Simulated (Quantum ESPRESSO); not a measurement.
# CaF2 (fluorite type): gap and tunnelling decay against the lattice constant, part 3 of 4

Aim: the equilibrium lattice constant of CaF2 (fluorite type), and how gap and tunnelling decay along [001] change around it.

Quantum ESPRESSO 7.5; plane-wave DFT, PBE, GBRV ultrasoft pseudopotentials.

So far: Starting point; Self-consistent run, a = 5.196 Å; Complex band structure, a = 5.196 Å.

## 4. SCF with pw.x, a = 5.362 Å

File a1.scf.in:

```
&control
  prefix = 'a1.scf'
  outdir = './out'
  pseudo_dir = './pseudo'
  calculation = 'scf'
  tprnfor = .true.
/
&system
  ibrav = 0
  nat = 6
  ntyp = 2
  ecutwfc = 40
  ecutrho = 200
  occupations = 'fixed'
  nbnd = 28
/
&electrons
  conv_thr = 1e-09
  mixing_beta = 0.6
  electron_maxstep = 120
/
ATOMIC_SPECIES
  Ca  40.0780  ca_pbe_v1.uspp.F.UPF
  F   18.9984  f_pbe_v1.4.uspp.F.UPF
CELL_PARAMETERS angstrom
  3.79150656072227 0.00000000000000 0.00000000000000
  0.00000000000000 3.79150656072227 0.00000000000000
  0.00000000000000 0.00000000000000 5.36200000000000
ATOMIC_POSITIONS crystal
  Ca  0.000000000000 0.000000000000 0.000000000000
  F   0.500000000000 0.000000000000 0.250000000000
  F   0.000000000000 0.500000000000 0.250000000000
  Ca  0.500000000000 0.500000000000 0.500000000000
  F   0.500000000000 0.000000000000 0.750000000000
  F   0.000000000000 0.500000000000 0.750000000000
K_POINTS automatic
  6 6 6 0 0 0
```

Launch:

```bash
$ OMP_NUM_THREADS=1 mpirun -n 4 pw.x -nk 4 -in a1.scf.in > a1.scf.out
```

The program printed:

```text
[banner, memory and clock lines left out]
Program PWSCF v.7.5 starts
[...]
Message from routine setup:
[...]
number of electrons       =        48.00
     number of Kohn-Sham states=           28
     kinetic-energy cutoff     =      40.0000  Ry
     charge density cutoff     =     200.0000  Ry
[...]
number of k points=    40
[...]
Dense  grid:    24777 G-vectors     FFT dimensions: (  36,  36,  45)
[...]
Starting wfcs are   36 randomized atomic wfcs
[...]
estimated scf accuracy    <       0.67338927 Ry
[...]
estimated scf accuracy    <       0.30843583 Ry
[...]
estimated scf accuracy    <       0.00591738 Ry
[...]
estimated scf accuracy    <       0.00272962 Ry
[...]
estimated scf accuracy    <       0.00001252 Ry
[...]
estimated scf accuracy    <       0.00000085 Ry
[...]
estimated scf accuracy    <       0.00000067 Ry
[...]
estimated scf accuracy    <       0.00000045 Ry
[...]
estimated scf accuracy    <       0.00000002 Ry
[...]
estimated scf accuracy    <          1.4E-09 Ry
[...]
highest occupied, lowest unoccupied level (ev):     3.9248   11.5524
!    total energy              =    -345.40804589 Ry
     estimated scf accuracy    <          3.8E-10 Ry
[...]
one-electron contribution =    -129.56216071 Ry
     hartree contribution      =      90.59364378 Ry
     xc contribution           =     -61.85769369 Ry
     ewald contribution        =    -244.58183527 Ry
     convergence has been achieved in  11 iterations
[...]
Total force =     0.000002     Total SCF correction =     0.000000
[...]
```

Elapsed: 7.5 s, on 4 MPI ranks of Intel Xeon 6975P-C (Granite Rapids), shared host; peak memory 0.37 GiB.

This step gave:

| Property | Result |
| --- | --- |
| free energy | -4699.5159 eV |
| valence top, on the run's zero | 3.925 eV |
| conduction bottom, on the run's zero | 11.55 eV |
| gap by band count | 7.628 eV |

## 5. Complex band structure, a = 5.362 Å

File a1.cbs.in:

```
&inputcond
  outdir = './out'
  prefixl = 'a1.scf'
  band_file = 'a1.cbs'
  ikind = 0
  ewind = 4.0
  epsproj = 1e-05
  nz1 = 7
  energy0 = 9.99
  denergy = -0.37
/
3
  0.00000000 0.00000000 1.00000000
  0.50000000 0.00000000 1.00000000
  0.50000000 0.50000000 1.00000000
31
```

Launch:

```bash
$ OMP_NUM_THREADS=1 mpirun -n 4 pwcond.x -in a1.cbs.in > a1.cbs.out
```

The program printed:

```text
[banner, memory and clock lines left out]
Program PWCOND v.7.5 starts
[citation notice left out]

[...]
./out/a1.scf.save/

     IMPORTANT: XC functional enforced from input :
     Exchange-correlation= PBE
                           (   1   4   3   4   0   0   0)
     Any further DFT definition will be discarded
     Please, verify this is what you really want

     Check: negative core charge=   -0.000001
     Reading collected, re-writing distributed wavefunctions

===== INPUT FILE containing the left lead =====

     GEOMETRY:

[...]
Right moving states:
   k1(2pi/a)   k2(2pi/a)   E-Ef (eV)
  -0.3241093   0.0000000  -0.7400000
  -0.3241093   0.0000000  -0.7400000
 Left moving states:
   k1(2pi/a)   k2(2pi/a)   E-Ef (eV)
   0.3241093   0.0000000  -0.7400000
   0.3241093   0.0000000  -0.7400000

---  E-Ef =   -1.1100000  k =    0.5000000   0.5000000
---  ie =         31  ik =          3
 Nchannels of the left tip =            2
 Right moving states:
   k1(2pi/a)   k2(2pi/a)   E-Ef (eV)
   0.4944854   0.0000000  -1.1100000
   0.4944854   0.0000000  -1.1100000
 Left moving states:
   k1(2pi/a)   k2(2pi/a)   E-Ef (eV)
  -0.4944854  -0.0000000  -1.1100000
  -0.4944854  -0.0000000  -1.1100000

[...]
```

It took 54 s on 4 MPI ranks; peak memory 0.3 GiB.

Numbers from this step:

```
peak of the smallest κ at (1/2, 0) : 0.719 Å⁻¹
```

K across = (0, 0) in the cell's reciprocal vectors; values within 0.0025 1/Å of each other count once, columns are sorted by size at each energy, a dash where no further value was kept. Im kz of the slowest decaying states against energy, zero at the highest filled level of the SCF mesh:

```
energy (eV)  decay 1 (Å⁻¹)  decay 2 (Å⁻¹)  decay 3 (Å⁻¹)
      -1.11          0.451          0.863           1.34
      -0.74          0.431          0.765           1.32
      -0.37          0.517           1.31           1.31
       0.00          0.202          0.583           1.29
       0.37          0.261          0.301          0.757
       0.74          0.357          0.365          0.855
       1.11          0.412          0.422          0.924
       1.48          0.447          0.471          0.976
       1.85          0.474          0.509           1.02
       2.22          0.495           0.54           1.05
       2.59           0.51          0.565           1.08
       2.96          0.521          0.585           1.09
       3.33          0.527            0.6           1.07
       3.70          0.529          0.612           1.04
       4.07          0.527          0.621           1.01
       4.44           0.52          0.627          0.974
       4.81          0.509           0.63          0.938
       5.18          0.492           0.63          0.899
       5.55          0.469          0.627          0.856
       5.92           0.44          0.622          0.809
       6.29          0.401          0.613          0.757
       6.66          0.351          0.601          0.697
       7.03          0.283          0.585          0.627
       7.40          0.179          0.542          0.565
       7.77          0.428          0.539          0.721
       8.14          0.235          0.507          0.682
       8.51          0.467          0.636          0.694
       8.88          0.045          0.413          0.543
       9.25          0.104          0.293          0.339
       9.62          0.219          0.405           1.04
       9.99          0.491           1.00           1.70
```

## 6. Ground state, a = 5.528 Å

a2.scf.in, as its differences from the input of step 4:

```diff
@@ -1,3 +1,3 @@
 &control
-  prefix = 'a1.scf'
+  prefix = 'a2.scf'
   outdir = './out'
@@ -25,5 +25,5 @@
 CELL_PARAMETERS angstrom
-  3.79150656072227 0.00000000000000 0.00000000000000
-  0.00000000000000 3.79150656072227 0.00000000000000
-  0.00000000000000 0.00000000000000 5.36200000000000
+  3.90888628639923 0.00000000000000 0.00000000000000
+  0.00000000000000 3.90888628639923 0.00000000000000
+  0.00000000000000 0.00000000000000 5.52800000000000
 ATOMIC_POSITIONS crystal
```

Launch:

```bash
$ OMP_NUM_THREADS=1 mpirun -n 4 pw.x -nk 4 -in a2.scf.in > a2.scf.out
```

The program printed:

```text
[banner, memory and clock lines left out]
Program PWSCF v.7.5 starts
[...]
Message from routine setup:
[...]
number of electrons       =        48.00
     number of Kohn-Sham states=           28
     kinetic-energy cutoff     =      40.0000  Ry
     charge density cutoff     =     200.0000  Ry
[...]
number of k points=    40
[...]
Dense  grid:    27235 G-vectors     FFT dimensions: (  36,  36,  48)
[...]
Starting wfcs are   36 randomized atomic wfcs
[...]
estimated scf accuracy    <       0.70050848 Ry
[...]
estimated scf accuracy    <       0.36536578 Ry
[...]
estimated scf accuracy    <       0.00633393 Ry
[...]
estimated scf accuracy    <       0.00348212 Ry
[...]
estimated scf accuracy    <       0.00001921 Ry
[...]
estimated scf accuracy    <       0.00000171 Ry
[...]
estimated scf accuracy    <       0.00000142 Ry
[...]
estimated scf accuracy    <       0.00000048 Ry
[...]
estimated scf accuracy    <       0.00000001 Ry
[...]
estimated scf accuracy    <          1.8E-09 Ry
[...]
highest occupied, lowest unoccupied level (ev):     3.0278   10.1063
!    total energy              =    -345.41850683 Ry
     estimated scf accuracy    <          2.9E-10 Ry
[...]
one-electron contribution =    -141.04824968 Ry
     hartree contribution      =      94.52481633 Ry
     xc contribution           =     -61.65777233 Ry
     ewald contribution        =    -237.23730114 Ry
     convergence has been achieved in  11 iterations
[...]
Total force =     0.000000     Total SCF correction =     0.000000
[...]
```

Wall time 7.9 s (4 MPI ranks); peak memory 0.38 GiB; 31 s of CPU time.

This step gave:

| Item | Value |
| --- | --- |
| free energy | -4699.6582 eV |
| valence top, on the run's zero | 3.028 eV |
| conduction bottom, on the run's zero | 10.11 eV |
| gap by band count | 7.078 eV |

The run needed 11 iterations to bring the estimated error under 1e-09 Ry.

## 7. Complex bands with pwcond.x, a = 5.528 Å

a2.cbs.in, as its differences from the input of step 5:

```diff
@@ -2,4 +2,4 @@
   outdir = './out'
-  prefixl = 'a1.scf'
-  band_file = 'a1.cbs'
+  prefixl = 'a2.scf'
+  band_file = 'a2.cbs'
   ikind = 0
```

Launch:

```bash
$ OMP_NUM_THREADS=1 mpirun -n 4 pwcond.x -in a2.cbs.in > a2.cbs.out
```

The program printed:

```text
[banner, memory and clock lines left out]
Program PWCOND v.7.5 starts
[citation notice left out]

[...]
./out/a2.scf.save/

     IMPORTANT: XC functional enforced from input :
     Exchange-correlation= PBE
                           (   1   4   3   4   0   0   0)
     Any further DFT definition will be discarded
     Please, verify this is what you really want

     Check: negative core charge=   -0.000001
     Reading collected, re-writing distributed wavefunctions

===== INPUT FILE containing the left lead =====

     GEOMETRY:

[...]
Right moving states:
   k1(2pi/a)   k2(2pi/a)   E-Ef (eV)
  -0.3656275   0.0000000  -0.7400000
  -0.3656275   0.0000000  -0.7400000
 Left moving states:
   k1(2pi/a)   k2(2pi/a)   E-Ef (eV)
   0.3656275   0.0000000  -0.7400000
   0.3656275   0.0000000  -0.7400000

---  E-Ef =   -1.1100000  k =    0.5000000   0.5000000
---  ie =         31  ik =          3
 Nchannels of the left tip =            2
 Right moving states:
   k1(2pi/a)   k2(2pi/a)   E-Ef (eV)
   0.4442352  -0.0000000  -1.1100000
   0.4442352  -0.0000000  -1.1100000
 Left moving states:
   k1(2pi/a)   k2(2pi/a)   E-Ef (eV)
  -0.4442352   0.0000000  -1.1100000
  -0.4442352   0.0000000  -1.1100000

[...]
```

The job ended after 59 s (4 MPI ranks; peak memory 0.31 GiB).

Read from the output:

* peak of the smallest κ at (1/2, 0): 0.708 Å⁻¹

K across = (0, 0) in the cell's reciprocal vectors; values within 0.0025 1/Å of each other count once, columns are sorted by size at each energy, a dash where no further value was kept. Table of Im kz of the slowest decaying states by energy, zero at the highest filled level of the SCF mesh:

```csv
energy (eV),decay 1 (Å⁻¹),decay 2 (Å⁻¹),decay 3 (Å⁻¹)
-1.11,0.479,0.867,1.34
-0.74,0.488,0.783,1.32
0.00,0.201,0.609,1.28
0.37,0.271,0.304,0.788
1.11,0.416,0.435,0.956
1.48,0.45,0.484,1.01
2.22,0.495,0.552,1.08
2.59,0.508,0.576,1.11
2.96,0.515,0.595,1.08
3.70,0.516,0.62,1.03
4.07,0.509,0.627,0.997
4.81,0.478,0.631,0.923
5.18,0.453,0.629,0.881
5.92,0.376,0.615,0.784
6.29,0.319,0.602,0.727
6.66,0.239,0.585,0.661
7.40,0.476,0.536,0.743
7.77,0.317,0.501,0.706
8.51,0.066,0.394,0.563
8.88,0.091,0.303,0.311
9.62,0.503,1.00,1.64
9.99,0.232,0.548,0.928
```

K across = (1/2, 0) in the cell's reciprocal vectors; values within 0.0025 1/Å of each other count once, columns are sorted by size at each energy, a dash where no further value was kept. The Im kz of the slowest decaying states by energy, zero at the highest filled level of the SCF mesh:

```csv
energy (eV),decay 1 (Å⁻¹),decay 2 (Å⁻¹),decay 3 (Å⁻¹)
-1.11,0.1,0.142,1.76
-0.74,0.24,0.348,0.357
0.00,0.235,0.689,0.733
0.37,0.373,0.783,0.825
1.11,0.517,0.904,0.944
1.48,0.563,0.946,0.983
2.22,0.628,1.01,1.03
2.59,0.652,1.03,1.05
2.96,0.67,1.05,1.05
3.70,0.696,1.05,1.08
4.07,0.704,1.03,1.08
4.81,0.708,0.991,1.09
5.18,0.705,0.965,1.10
5.92,0.683,0.909,1.09
6.29,0.661,0.883,1.09
6.66,0.63,0.859,1.08
7.40,0.531,0.826,1.05
7.77,0.457,0.819,1.02
8.51,0.185,0.845,0.895
8.88,0.695,0.845,0.898
9.62,0.15,0.982,-
9.99,0.115,0.201,0.979
```

K across = (1/2, 1/2) in the cell's reciprocal vectors; values within 0.0025 1/Å of each other count once, columns are sorted by size at each energy, a dash where no further value was kept. Im kz of the slowest decaying states against energy, zero at the highest filled level of the SCF mesh:

```
energy (eV)  decay 1 (Å⁻¹)  decay 2 (Å⁻¹)  decay 3 (Å⁻¹)
      -1.11          0.453          0.971              -
      -0.74          0.572          0.766              -
      -0.37          0.271           0.28          0.654
       0.00          0.337          0.716           1.68
       0.37          0.464          0.679          0.682
       0.74          0.549          0.804          0.859
       1.11          0.611          0.836          0.966
       1.48           0.66          0.862           1.04
       1.85            0.7          0.882           1.09
       2.22          0.733          0.898           1.13
       2.59          0.761          0.909           1.16
       2.96          0.784          0.916           1.19
       3.33          0.805          0.919           1.21
       3.70          0.823          0.918           1.22
       4.07          0.838          0.911           1.23
       4.81          0.863          0.882           1.24
       5.18          0.858          0.874           1.24
       5.55          0.826          0.883           1.24
       5.92          0.787          0.892           1.23
       6.29          0.737          0.901           1.21
       6.66          0.676          0.909           1.19
       7.03          0.599          0.917           1.17
       7.40          0.496          0.925           1.13
       7.77          0.336          0.934           1.07
       8.14          0.943           1.00           1.12
       8.51          0.211          0.926          0.952
       8.88          0.282          0.675           0.96
       9.25          0.228          0.251          0.968
       9.62          0.975          0.984           1.02
       9.99           0.23            0.9          0.979
```

## 8. SCF with pw.x, a = 5.694 Å

a3.scf.in, as its differences from the input of step 6:

```diff
@@ -1,3 +1,3 @@
 &control
-  prefix = 'a2.scf'
+  prefix = 'a3.scf'
   outdir = './out'
@@ -25,5 +25,5 @@
 CELL_PARAMETERS angstrom
-  3.90888628639923 0.00000000000000 0.00000000000000
-  0.00000000000000 3.90888628639923 0.00000000000000
-  0.00000000000000 0.00000000000000 5.52800000000000
+  4.02626601207620 0.00000000000000 0.00000000000000
+  0.00000000000000 4.02626601207620 0.00000000000000
+  0.00000000000000 0.00000000000000 5.69400000000000
 ATOMIC_POSITIONS crystal
```

Launch:

```bash
$ OMP_NUM_THREADS=1 mpirun -n 4 pw.x -nk 4 -in a3.scf.in > a3.scf.out
```

The program printed:

```text
[banner, memory and clock lines left out]
Program PWSCF v.7.5 starts
[...]
Message from routine setup:
[...]
number of electrons       =        48.00
     number of Kohn-Sham states=           28
     kinetic-energy cutoff     =      40.0000  Ry
     charge density cutoff     =     200.0000  Ry
[...]
number of k points=    40
[...]
Dense  grid:    29757 G-vectors     FFT dimensions: (  36,  36,  50)
[...]
Starting wfcs are   36 randomized atomic wfcs
[...]
estimated scf accuracy    <       0.73875571 Ry
[...]
estimated scf accuracy    <       0.43021349 Ry
[...]
estimated scf accuracy    <       0.00680173 Ry
[...]
estimated scf accuracy    <       0.00432357 Ry
[...]
estimated scf accuracy    <       0.00051887 Ry
[...]
estimated scf accuracy    <       0.00000813 Ry
[...]
estimated scf accuracy    <       0.00000418 Ry
[...]
estimated scf accuracy    <       0.00000053 Ry
[...]
estimated scf accuracy    <       0.00000018 Ry
[...]
estimated scf accuracy    <       0.00000001 Ry
[...]
estimated scf accuracy    <          3.0E-09 Ry
[...]
highest occupied, lowest unoccupied level (ev):     2.2457    8.8274
!    total energy              =    -345.40524740 Ry
     estimated scf accuracy    <          2.8E-10 Ry
[...]
one-electron contribution =    -151.97058651 Ry
     hartree contribution      =      98.37395794 Ry
     xc contribution           =     -61.48761413 Ry
     ewald contribution        =    -230.32100469 Ry
     convergence has been achieved in  12 iterations
[...]
Total force =     0.000000     Total SCF correction =     0.000000
[...]
```

Run time: 8.8 s. Hardware: 4 MPI ranks; peak memory 0.4 GiB.

Read from the output:

* free energy: -4699.4778 eV
* valence top, on the run's zero: 2.246 eV
* conduction bottom, on the run's zero: 8.827 eV
* gap by band count: 6.582 eV

## 9. Complex band structure, a = 5.694 Å

a3.cbs.in, as its differences from the input of step 7:

```diff
@@ -2,4 +2,4 @@
   outdir = './out'
-  prefixl = 'a2.scf'
-  band_file = 'a2.cbs'
+  prefixl = 'a3.scf'
+  band_file = 'a3.cbs'
   ikind = 0
```

Launch:

```bash
$ OMP_NUM_THREADS=1 mpirun -n 4 pwcond.x -in a3.cbs.in > a3.cbs.out
```

The program printed:

```text
[banner, memory and clock lines left out]
Program PWCOND v.7.5 starts
[citation notice left out]

[...]
./out/a3.scf.save/

     IMPORTANT: XC functional enforced from input :
     Exchange-correlation= PBE
                           (   1   4   3   4   0   0   0)
     Any further DFT definition will be discarded
     Please, verify this is what you really want

     Check: negative core charge=   -0.000001
     Reading collected, re-writing distributed wavefunctions

===== INPUT FILE containing the left lead =====

     GEOMETRY:

[...]
Right moving states:
   k1(2pi/a)   k2(2pi/a)   E-Ef (eV)
  -0.4069889   0.0000000  -0.7400000
  -0.4069889   0.0000000  -0.7400000
 Left moving states:
   k1(2pi/a)   k2(2pi/a)   E-Ef (eV)
   0.4069889   0.0000000  -0.7400000
   0.4069889   0.0000000  -0.7400000

---  E-Ef =   -1.1100000  k =    0.5000000   0.5000000
---  ie =         31  ik =          3
 Nchannels of the left tip =            2
 Right moving states:
   k1(2pi/a)   k2(2pi/a)   E-Ef (eV)
   0.3869031  -0.0000000  -1.1100000
   0.3869031  -0.0000000  -1.1100000
 Left moving states:
   k1(2pi/a)   k2(2pi/a)   E-Ef (eV)
  -0.3869031   0.0000000  -1.1100000
  -0.3869031   0.0000000  -1.1100000

[...]
```

Wall time 67 s (4 MPI ranks); peak memory 0.32 GiB.

This step gave:

- peak of the smallest κ at (1/2, 0): 0.698 Å⁻¹

K across = (0, 0) in the cell's reciprocal vectors; values within 0.0025 1/Å of each other count once, columns are sorted by size at each energy, a dash where no further value was kept. Table of Im kz of the slowest decaying states by energy, zero at the highest filled level of the SCF mesh:

| energy (eV) | decay 1 (Å⁻¹) | decay 2 (Å⁻¹) | decay 3 (Å⁻¹) |
| --- | --- | --- | --- |
| -1.11 | 0.491 | 0.863 | 1.33 |
| -0.74 | 0.536 | 0.796 | 1.31 |
| -0.37 | 0.344 | 0.595 | 1.29 |
| 0.00 | 0.201 | 0.629 | 1.27 |
| 0.37 | 0.281 | 0.308 | 0.815 |
| 0.74 | 0.374 | 0.381 | 0.916 |
| 1.11 | 0.42 | 0.447 | 0.985 |
| 1.48 | 0.453 | 0.496 | 1.04 |
| 1.85 | 0.477 | 0.534 | 1.08 |
| 2.22 | 0.493 | 0.563 | 1.11 |
| 2.59 | 0.503 | 0.586 | 1.09 |
| 2.96 | 0.508 | 0.603 | 1.07 |
| 3.33 | 0.506 | 0.616 | 1.04 |
| 3.70 | 0.499 | 0.625 | 1.01 |
| 4.07 | 0.486 | 0.631 | 0.983 |
| 4.44 | 0.467 | 0.632 | 0.945 |
| 4.81 | 0.44 | 0.631 | 0.904 |
| 5.18 | 0.405 | 0.626 | 0.859 |
| 5.55 | 0.358 | 0.617 | 0.81 |
| 5.92 | 0.295 | 0.604 | 0.755 |
| 6.29 | 0.2 | 0.587 | 0.691 |
| 6.66 | 0.564 | 0.615 | 0.795 |
| 7.03 | 0.519 | 0.535 | 0.763 |
| 7.40 | 0.38 | 0.497 | 0.727 |
| 7.77 | 0.446 | 0.682 | 0.733 |
| 8.14 | 0.071 | 0.376 | 0.58 |
| 8.51 | 0.073 | 0.265 | 0.323 |
| 8.88 | 0.43 | 1.05 | 1.60 |
| 9.25 | 0.516 | 0.993 | 1.58 |
| 9.62 | 0.347 | 0.56 | 0.894 |
| 9.99 | 0.314 | 0.517 | 0.587 |

(Continued in part 4 of 4.)

[Logs are printed without paths, hosts, clocks, repeated set-up lines and the standing remarks that a program may print on its own settings, such as how far it seeks lower states.]

[Hosts, paths, dates, database ids (printed as entryN), source tags and the programs' standing remarks are cut or masked in the printed files.]

[Maps of the electrostatic potential energy from the unnamed code leave out the sawtooth potential of an applied field or a dipole correction, so their vacuum need not be flat; planar profiles and work functions include it.]
